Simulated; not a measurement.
# The arsenene monolayer under a gate

How does the arsenene monolayer take up charge from its gate?

Program: an electronic-structure code. Level of theory: plane-wave DFT, PBE-D3(BJ), built-in PAW. Results are calculated unless marked as measured.

## Step 1: Set-up

The cell holds 2 atoms: 2 As. Cell: a = 3.610 Å, b = 3.610 Å, c = 33.800 Å, α = 90.0°, β = 90.0°, γ = 120.0°. Vacuum lies along c.

## Step 2: Relaxing the slab

The starting cell is a guess, so the in-plane lattice and the atoms are relaxed first, with the slab cut off from its images along the normal.

input.yaml reads:

```yaml
crystal:
  lattice:
    - [3.61, 0.0, 0.0]
    - [-1.805, 3.1263517077, 0.0]
    - [0.0, 0.0, 33.799999999]
  atoms:
    - { symbol: As, position: [0.6666666667, 0.3333333333, 0.4792899408] }
    - { symbol: As, position: [0.3333333333, 0.6666666667, 0.5207100592] }
  periodic: [true, true, false]
kpoints:
  mp_grid: { grid: [12, 12, 1] }
hamiltonian:
  xc: pbe
  dispersion: d3bj
scf:
  occupations: { method: fermi_dirac, width: 0.05 }
  convergence: { dr2_threshold: 1.0e-09 }
relax:
  f_tol: 0.004
  max_steps: 90
  cell: {}
output:
  write_potential: true
  write_density: true
  volumetric_format: npy
```

Launch:

```
> dft run input.yaml --threads 4 --pin off --max-ram 16384MiB --backend cpu --events-out ev --progress --plain --runs-dir out
```

Numbers of over 12 decimals in the logs are rounded to 6 here.

The program printed:

```text
Warning: relax.cell: scf.convergence.dr2_threshold = 1e-9 eV is looser than the 1.53893505643e-10 eV advised for a relaxation that steers and ends on the stress (1e-10 eV for each atom of the cell: 2, times the square of relax.cell.stress_2d_tol = 0.05 N/m over 11.4 Å (the atoms' height at the walk's start and 5 Å past either face), 4.386e-2 GPa, over a crystal's default 0.05). What an SCF threshold leaves in a stress goes as its square root, and in the free energy as the threshold itself, and one threshold admits the most on a small cell: [figures from the program's tests cut] Set scf.convergence.dr2_threshold to 1.53893505643e-10 eV or tighter. [rest of the remark cut]
Engine: dft, aarch64-unknown-linux-gnu
Pseudopotentials: kind: paw
Pseudopotential: As, paw, valence charge 15, recommended cutoff 420 eV (normal), As.paw
Functional definition: PBE
  parameter kappa = 0.804
  parameter beta = 0.066725
  exchange = pbe_x(kappa = kappa, mu = beta*pi^2/3)
  correlation = pbe_c(beta = beta)
Crystal: 2 atoms, lattice volume = 381.471 Å³
Basis set: ecut = 420 eV, 7373 PW (Γ), exchange–correlation on 50×50×480 points (8 copies of the dense FFT grid, shifted against one another)
Bands: 19, of which v1, the nominal top of the filled ones, is band 15 counted from 1 (14 counted from 0)
Symmetry: 12 space group operations
Space group: P-3m1 (ITA 164), of the structure as read, at distance tolerance 7.3e-5 Å
k-points: 19 of 144
Non-local potential: As, projectors of the file, l = 0: 2, l = 1: 2, l = 2: 3, l = 3: 1
PAW form: soft (Blöchl's): semilocal exchange-correlation on the pseudo side does not see the compensation charge
PAW one-centre angular grid: As, 590 points (default); XC on 64 Gauss nodes
Initial density: superposition of atomic densities (neutral atoms: chi_scale 0, normalization atom), corrected by the library's trained network
Initial wavefunctions: pseudopotential atomic-orbital guess
Functional: x = pbe(κ = 0.804, μ = 0.219515), c = pbe(β = 0.066725)
SCF iter   1: F=—  HF=-9712.682693 eV  |F-HF|=—  |Δ(HF+E_count)|=         —  Δρ=5.97e-4  dr2=1.70e-3  ethr=1.77e-3  ⟨swp⟩=10.2  Hψ=2347  notcnv=0
preconditioner: auto → Resta (q_TF=auto, 1.786 Å⁻¹)  ε∞=1.4  [insulator: Δε(μ)=1.598 eV  Ē_g=9.371 eV  σ=0.050 eV  W_gap=1.00  n_scr=18 (ndim 8)  ℏωp=6.0 eV  f_vac=0.835  D(μ)=0.00/eV (n_scr^D=0)  ε∞_Penn≈1.4  vacuum switching on, ρ_ref=6.4e-3 e/Å³]
SCF iter   2: F=—  HF=-9712.682251 eV  |F-HF|=—  |Δ(HF+E_count)|=   4.42e-4  Δρ=3.15e-4  dr2=4.25e-4  ethr=5.66e-6  ⟨swp⟩=3.3  Hψ=968  notcnv=0
SCF iter   3: F=—  HF=-9712.682546 eV  |F-HF|=—  |Δ(HF+E_count)|=   2.95e-4  Δρ=8.88e-5  dr2=2.72e-5  ethr=1.42e-6  ⟨swp⟩=2.8  Hψ=760  notcnv=0
SCF iter   4: F=—  HF=-9712.682500 eV  |F-HF|=—  |Δ(HF+E_count)|=   4.64e-5  Δρ=3.67e-5  dr2=3.76e-6  ethr=9.08e-8  ⟨swp⟩=3.0  Hψ=746  notcnv=0
SCF iter   5: F=—  HF=-9712.682518 eV  |F-HF|=—  |Δ(HF+E_count)|=   1.80e-5  Δρ=7.38e-6  dr2=3.77e-7  ethr=1.25e-8  ⟨swp⟩=3.0  Hψ=749  notcnv=0
SCF iter   6: F=—  HF=-9712.682527 eV  |F-HF|=—  |Δ(HF+E_count)|=   9.56e-6  Δρ=2.60e-6  dr2=2.49e-8  ethr=1.26e-9  ⟨swp⟩=3.2  Hψ=554  notcnv=0
SCF iter   7: F=—  HF=-9712.682527 eV  |F-HF|=—  |Δ(HF+E_count)|=   1.73e-8  Δρ=7.75e-7  dr2=3.15e-9  ethr=8.30e-11  ⟨swp⟩=3.0  Hψ=730  notcnv=0
SCF iter   8: F=-9712.682527 eV  HF=-9712.682527 eV  |F-HF|=1.44e-10  |Δ(HF+E_count)|=   1.88e-9  Δρ=7.70e-8  dr2=2.55e-11  ethr=3.33e-12  ⟨swp⟩=10.8  Hψ=2410  notcnv=0
SCF 1 converged in 8 iterations: F = -9712.682527 eV  dr2 = 2.55e-11
  greatest PAW one-centre occupation: 0.999 electrons in one spin orbital (limit 2), on the As atom at site 1 (counted from 0), in its partial waves of l = 2
relax step   1: F+E_penalty+E_count = -9712.68252736 eV  Δ(F+E_penalty+E_count) = +0.000e0 eV  max|allowed force component| = 1.564e-1 eV/Å  Δτ_max = 0.0000 Å  P = -0.783 N/m  Ω = 381.471 Å³  fix = [c, alpha, beta]  reactions: c +0.000 N/m  (8 SCF iters, accepted)
Crystal: 2 atoms, lattice volume = 376.907 Å³
Basis set: ecut = 420 eV, 7247 PW (Γ), exchange–correlation on 50×50×480 points (8 copies of the dense FFT grid, shifted against one another)
Initial density: handed on by an earlier stage of this run
Initial wavefunctions: those handed on with the density
iter 1 solved again at ethr=1.14e-6 eV; its pass at ethr=3.10e-3 eV (dr2=3.42e-4 eV) is discarded
SCF iter   1: F=—  HF=-9712.687676 eV  |F-HF|=—  |Δ(HF+E_count)|=         —  Δρ=2.50e-4  dr2=2.37e-4  ethr=1.14e-6  ⟨swp⟩=3.2  Hψ=2336  notcnv=0
preconditioner: auto → Resta (q_TF=auto, 1.789 Å⁻¹)  ε∞=1.4  [insulator: Δε(μ)=1.614 eV  Ē_g=9.488 eV  σ=0.050 eV  W_gap=1.00  n_scr=18 (ndim 8)  ℏωp=6.0 eV  f_vac=0.832  D(μ)=0.00/eV (n_scr^D=0)  ε∞_Penn≈1.4  vacuum switching on, ρ_ref=6.5e-3 e/Å³]
SCF iter   2: F=—  HF=-9712.687643 eV  |F-HF|=—  |Δ(HF+E_count)|=   3.31e-5  Δρ=1.16e-4  dr2=4.34e-5  ethr=7.91e-7  ⟨swp⟩=2.9  Hψ=700  notcnv=0
SCF iter   3: F=—  HF=-9712.687659 eV  |F-HF|=—  |Δ(HF+E_count)|=   1.66e-5  Δρ=2.10e-5  dr2=1.42e-6  ethr=1.45e-7  ⟨swp⟩=3.0  Hψ=710  notcnv=0
SCF iter   4: F=—  HF=-9712.687668 eV  |F-HF|=—  |Δ(HF+E_count)|=   8.77e-6  Δρ=6.37e-6  dr2=9.27e-8  ethr=4.73e-9  ⟨swp⟩=3.0  Hψ=714  notcnv=0
SCF iter   5: F=—  HF=-9712.687668 eV  |F-HF|=—  |Δ(HF+E_count)|=   1.05e-7  Δρ=1.23e-6  dr2=5.90e-9  ethr=3.09e-10  ⟨swp⟩=3.0  Hψ=514  notcnv=0
SCF iter   6: F=-9712.687668 eV  HF=-9712.687668 eV  |F-HF|=4.60e-10  |Δ(HF+E_count)|=   4.30e-9  Δρ=2.59e-7  dr2=1.25e-10  ethr=3.33e-12  ⟨swp⟩=11.0  Hψ=2440  notcnv=0
SCF 2 converged in 6 iterations: F = -9712.687668 eV  dr2 = 1.25e-10
relax step   2: F+E_penalty+E_count = -9712.68766800 eV  Δ(F+E_penalty+E_count) = -5.141e-3 eV  max|allowed force component| = 5.178e-2 eV/Å  Δτ_max = 0.0053 Å  P = -0.277 N/m  Ω = 376.907 Å³  energy of the carried Pulay correction = +7.294e-5 eV  fix = [c, alpha, beta]  reactions: c -0.000 N/m  (6 SCF iters, accepted)
Crystal: 2 atoms, lattice volume = 371.348 Å³
Basis set: ecut = 420 eV, 7163 PW (Γ), exchange–correlation on 50×50×480 points (8 copies of the dense FFT grid, shifted against one another)
iter 1 solved again at ethr=2.49e-6 eV; its pass at ethr=3.10e-3 eV (dr2=7.48e-4 eV) is discarded
SCF iter   1: F=—  HF=-9712.688739 eV  |F-HF|=—  |Δ(HF+E_count)|=         —  Δρ=3.22e-4  dr2=8.12e-4  ethr=2.49e-6  ⟨swp⟩=2.8  Hψ=2355  notcnv=0
preconditioner: auto → Resta (q_TF=auto, 1.794 Å⁻¹)  ε∞=1.4  [insulator: Δε(μ)=1.504 eV  Ē_g=9.520 eV  σ=0.050 eV  W_gap=1.00  n_scr=18 (ndim 8)  ℏωp=6.1 eV  f_vac=0.831  D(μ)=0.00/eV (n_scr^D=0)  ε∞_Penn≈1.4  vacuum switching on, ρ_ref=6.6e-3 e/Å³]
SCF iter   2: F=—  HF=-9712.688459 eV  |F-HF|=—  |Δ(HF+E_count)|=   2.80e-4  Δρ=1.32e-4  dr2=3.65e-5  ethr=2.49e-6  ⟨swp⟩=2.4  Hψ=463  notcnv=0
SCF iter   3: F=—  HF=-9712.688470 eV  |F-HF|=—  |Δ(HF+E_count)|=   1.18e-5  Δρ=5.26e-5  dr2=4.39e-6  ethr=1.22e-7  ⟨swp⟩=3.3  Hψ=733  notcnv=0
SCF iter   4: F=—  HF=-9712.688469 eV  |F-HF|=—  |Δ(HF+E_count)|=   1.10e-6  Δρ=5.49e-6  dr2=1.01e-7  ethr=1.46e-8  ⟨swp⟩=2.9  Hψ=710  notcnv=0
SCF iter   5: F=—  HF=-9712.688480 eV  |F-HF|=—  |Δ(HF+E_count)|=   1.08e-5  Δρ=1.51e-6  dr2=7.65e-9  ethr=3.37e-10  ⟨swp⟩=3.0  Hψ=762  notcnv=0
SCF iter   6: F=-9712.688480 eV  HF=-9712.688480 eV  |F-HF|=2.31e-10  |Δ(HF+E_count)|=   4.46e-9  Δρ=2.59e-7  dr2=4.26e-10  ethr=3.33e-12  ⟨swp⟩=11.1  Hψ=2455  notcnv=0
SCF 3 converged in 6 iterations: F = -9712.688480 eV  dr2 = 4.26e-10
relax step   3: F+E_penalty+E_count = -9712.68848001 eV  Δ(F+E_penalty+E_count) = -8.120e-4 eV  max|allowed force component| = 7.125e-2 eV/Å  Δτ_max = 0.0084 Å  P = +0.111 N/m  Ω = 371.348 Å³  energy of the carried Pulay correction = +1.630e-4 eV  fix = [c, alpha, beta]  reactions: c +0.000 N/m  (6 SCF iters, accepted)
[...]
relax step   4: F+E_penalty+E_count = -9712.68891740 eV  Δ(F+E_penalty+E_count) = -4.374e-4 eV  max|allowed force component| = 1.756e-3 eV/Å  Δτ_max = 0.0040 Å  P = -0.000 N/m  Ω = 373.203 Å³  energy of the carried Pulay correction = +1.328e-4 eV  fix = [c, alpha, beta]  reactions: c -0.000 N/m  (6 SCF iters, accepted)
Basis set: ecut = 420 eV, 7199 PW (Γ), exchange–correlation on 48×48×480 points (8 copies of the dense FFT grid, shifted against one another)
Initial wavefunctions: pseudopotential atomic-orbital guess (no wavefunctions were taken with the density)
iter 1 solved again at ethr=2.03e-7 eV; its pass at ethr=3.10e-3 eV (dr2=6.08e-5 eV) is discarded
SCF iter   1: F=—  HF=-9712.688807 eV  |F-HF|=—  |Δ(HF+E_count)|=         —  Δρ=5.09e-6  dr2=2.95e-8  ethr=2.03e-7  ⟨swp⟩=5.6  Hψ=3795  notcnv=0
eigensolver tolerance schedule: the retry pair's looser diagonalisation over-reported the residual by 2061.60 of it (diagonalisation noise at 0.16 of the residual, at the tolerance the schedule requests for it); recorded, not acted on — ethr = c·dr2/N_el stays at c = 1.0e-1
preconditioner: auto → Resta (q_TF=auto, 1.792 Å⁻¹)  ε∞=1.4  [insulator: Δε(μ)=1.546 eV  Ē_g=9.509 eV  σ=0.050 eV  W_gap=1.00  n_scr=18 (ndim 8)  ℏωp=6.1 eV  f_vac=0.832  D(μ)=0.00/eV (n_scr^D=0)  ε∞_Penn≈1.4  vacuum switching on, ρ_ref=6.6e-3 e/Å³]
SCF iter   2: F=—  HF=-9712.688790 eV  |F-HF|=—  |Δ(HF+E_count)|=   1.79e-5  Δρ=3.03e-6  dr2=1.31e-8  ethr=9.83e-11  ⟨swp⟩=4.2  Hψ=978  notcnv=0
SCF iter   3: F=—  HF=-9712.688790 eV  |F-HF|=—  |Δ(HF+E_count)|=   7.07e-9  Δρ=1.04e-6  dr2=1.18e-9  ethr=4.38e-11  ⟨swp⟩=2.0  Hψ=455  notcnv=0
SCF iter   4: F=-9712.688790 eV  HF=-9712.688790 eV  |F-HF|=3.82e-11  |Δ(HF+E_count)|=   1.08e-9  Δρ=1.11e-7  dr2=1.90e-11  ethr=3.33e-12  ⟨swp⟩=14.7  Hψ=2709  notcnv=0
SCF 5 converged in 4 iterations: F = -9712.688790 eV  dr2 = 1.90e-11
relax step   5: F+E_penalty+E_count = -9712.68878959 eV  Δ(F+E_penalty+E_count) = +1.278e-4 eV  max|allowed force component| = 1.772e-3 eV/Å  Δτ_max = 0.0000 Å  P = -0.001 N/m  Ω = 373.203 Å³  fix = [c, alpha, beta]  reactions: c -0.000 N/m  stress off target by 8.78e-4 N/m on what of the cell is left free  SCF on the basis re-selected at this cell (its energy is not comparable with the rows above)  (4 SCF iters)
basis re-selected at this cell: Δ(F+E_penalty+E_count) = +1.278e-4 eV, ΔP = -0.001 N/m vs the last step (what re-selecting the basis moved, of the pressure what is left beyond the Pulay correction that the steps carried, after the strain that the cell walked since its last selection, with what the two solves' SCF thresholds leave and, on support functions, any second-order correction that the steps lacked; it is no measure of the basis error at this ecutwfc). The dense FFT grid was sized anew with the basis: this SCF ran on 24×24×240 points, the steps before it on 25×25×240, so part of this shift can come from that change (see relax.cell in the input reference). [rest of the remark cut]
SCF converged after 4 iterations
Free energy (F): -9712.688790 eV
Harris-Foulkes:  -9712.688790 eV  (|F-HF|=3.82e-11)
Internal energy: -9712.688790 eV  (E = F + TS)
E sigma→0 (E₀):  -9712.688790 eV
Entropy (-TS):   -0.000000 eV (-0.000 meV/atom)
Fermi energy:    -4.514720 eV
--- Per-component energies (eV) ---
  E_band       = -914.139537
  E_kinetic    = 204.361791
  E_local      = -58643.079323  (includes V_loc(G=0)·N_el)
  E_nonlocal   = -1341.444311
  E_hartree    = 29278.718439
  E_xc         = -157.818977
  E_vxc        = -157.443381  (∫ρ·V_xc dr)
  E_paw        = -3669.156186  (= ΣΔE_a)
  E_vpaw       = 466.028815  (= ΣTr[D̂ρ^β])
  E_aug_tail   = 0.000014  (compensation charges beyond the density's cutoff)
  E_ewald      = 24616.153409
  E_disp       = -0.423645  (pairwise vdW)
  E_smearing   = -0.000000  (= −TS)
  E_closure    = -0.000000  (closes the sum)
  Σ components = -9712.688790   (vs F -9712.688790, Δ=0.00e0)
--- Forces (eV/Å), atoms counted from 1 ---
  atom   1  As     0.00000000     0.00000000    -0.00177244
  atom   2  As    -0.00000000    -0.00000000     0.00177244
  max |Σ_I F_I| component: 6.51e-19 eV/Å
--- 2D stress c σ (N/m, compression-positive) ---
       -0.000878      -0.000000       0.000000
       -0.000000      -0.000878       0.000000
        0.000000       0.000000      -0.000000
  P = ½ c Tr σ = -0.0009 N/m
--- Band table (eV; the first three rows and the last of 19) ---
  k-point 0: bands = [... 11 lower, -12.5774, -5.9791, -5.2595, -5.2595, -3.2098, -1.7497, -1.7497, -0.5227]
  k-point 1: bands = [... 11 lower, -12.5581, -6.1718, -5.9307, -5.4740, -2.6147, -1.8495, -1.5343, -0.3813]
  k-point 2: bands = [... 11 lower, -12.5468, -7.5402, -5.9475, -5.8226, -3.0112, -1.1410, -1.1174, -0.0343]
  k-point 18: bands = [... 11 lower, -15.2955, -9.7746, -7.3712, -7.3712, -3.3913, -0.7383, -0.7383, 2.7801]
  the weakly bound empty levels are not read free of the cell's end (no_gap_told)
--- Relaxed structure (4 steps of the walk, 4 accepted, 1 SCFs on fresh bases) ---
  F+E_penalty+E_count = -9712.68878959 eV   max|allowed force component| = 1.772e-3 eV/Å   (the final SCF, on the basis selected at the relaxed cell)
  cell:  # Å, volume = 373.2033 Å³
    - [3.570665, 0.0, 0]
    - [-1.785332, 3.092286, 0]
    - [0, 0, 33.799999999]
  atoms:
    - { symbol: As, position: [0.666667, 0.333333, 0.479319] }
    - { symbol: As, position: [0.333333, 0.666667, 0.520681] }
```

Elapsed: 9.7 s, on 4 threads of Arm Neoverse V1, shared host; peak memory 0.67 GiB; 35 s of CPU time.

Step by step:

| step | energy less that of the first step (eV) | largest force component (eV/Å) | volume (Å³) |
| --- | --- | --- | --- |
| 1 | 0.0000 | 0.1564 | 381.47 |
| 2 | -0.0051 | 0.0518 | 376.91 |
| 3 | -0.0060 | 0.0713 | 371.35 |
| 4 | -0.0064 | 0.0018 | 373.20 |
| 5* | -0.0063 | 0.0018 | 373.20 |

Relaxation steps marked * repeat the geometry before them on a plane-wave basis chosen anew for their cell, so energy and pressure can jump there.

The run keeps the 12 symmetry operations that it works with, so distortions that break them were not tested.

| cell as run | before | after | change |
| --- | --- | --- | --- |
| a (Å) | 3.610 | 3.571 | -1.1 % |
| b (Å) | 3.610 | 3.571 | -1.1 % |

Final coordinates:

```cif
data_structure
_symmetry_space_group_name_H-M 'P 1'
_symmetry_Int_Tables_number 1
_cell_length_a 3.5707
_cell_length_b 3.5707
_cell_length_c 33.8000
_cell_angle_alpha 90.000
_cell_angle_beta 90.000
_cell_angle_gamma 120.000
_cell_volume 373.20
loop_
_atom_site_label
_atom_site_type_symbol
_atom_site_fract_x
_atom_site_fract_y
_atom_site_fract_z
_atom_site_occupancy
As1 As 0.66667 0.33333 0.47932 1
As2 As 0.33333 0.66667 0.52068 1
```

The lattice constant a goes from 3.610 to 3.571 Å.

(Continued in part 2 of 4.)

[Logs are printed without paths, hosts, clocks, repeated set-up lines and the standing remarks that a program may print on its own settings, such as how far it seeks lower states.]

[Hosts, paths, dates, database ids (printed as entryN), source tags and the programs' standing remarks are cut or masked in the printed files.]

[Maps of the electrostatic potential energy from the program leave out the sawtooth potential of an applied field or a dipole correction, so their vacuum need not be flat; planar profiles and work functions include it.]
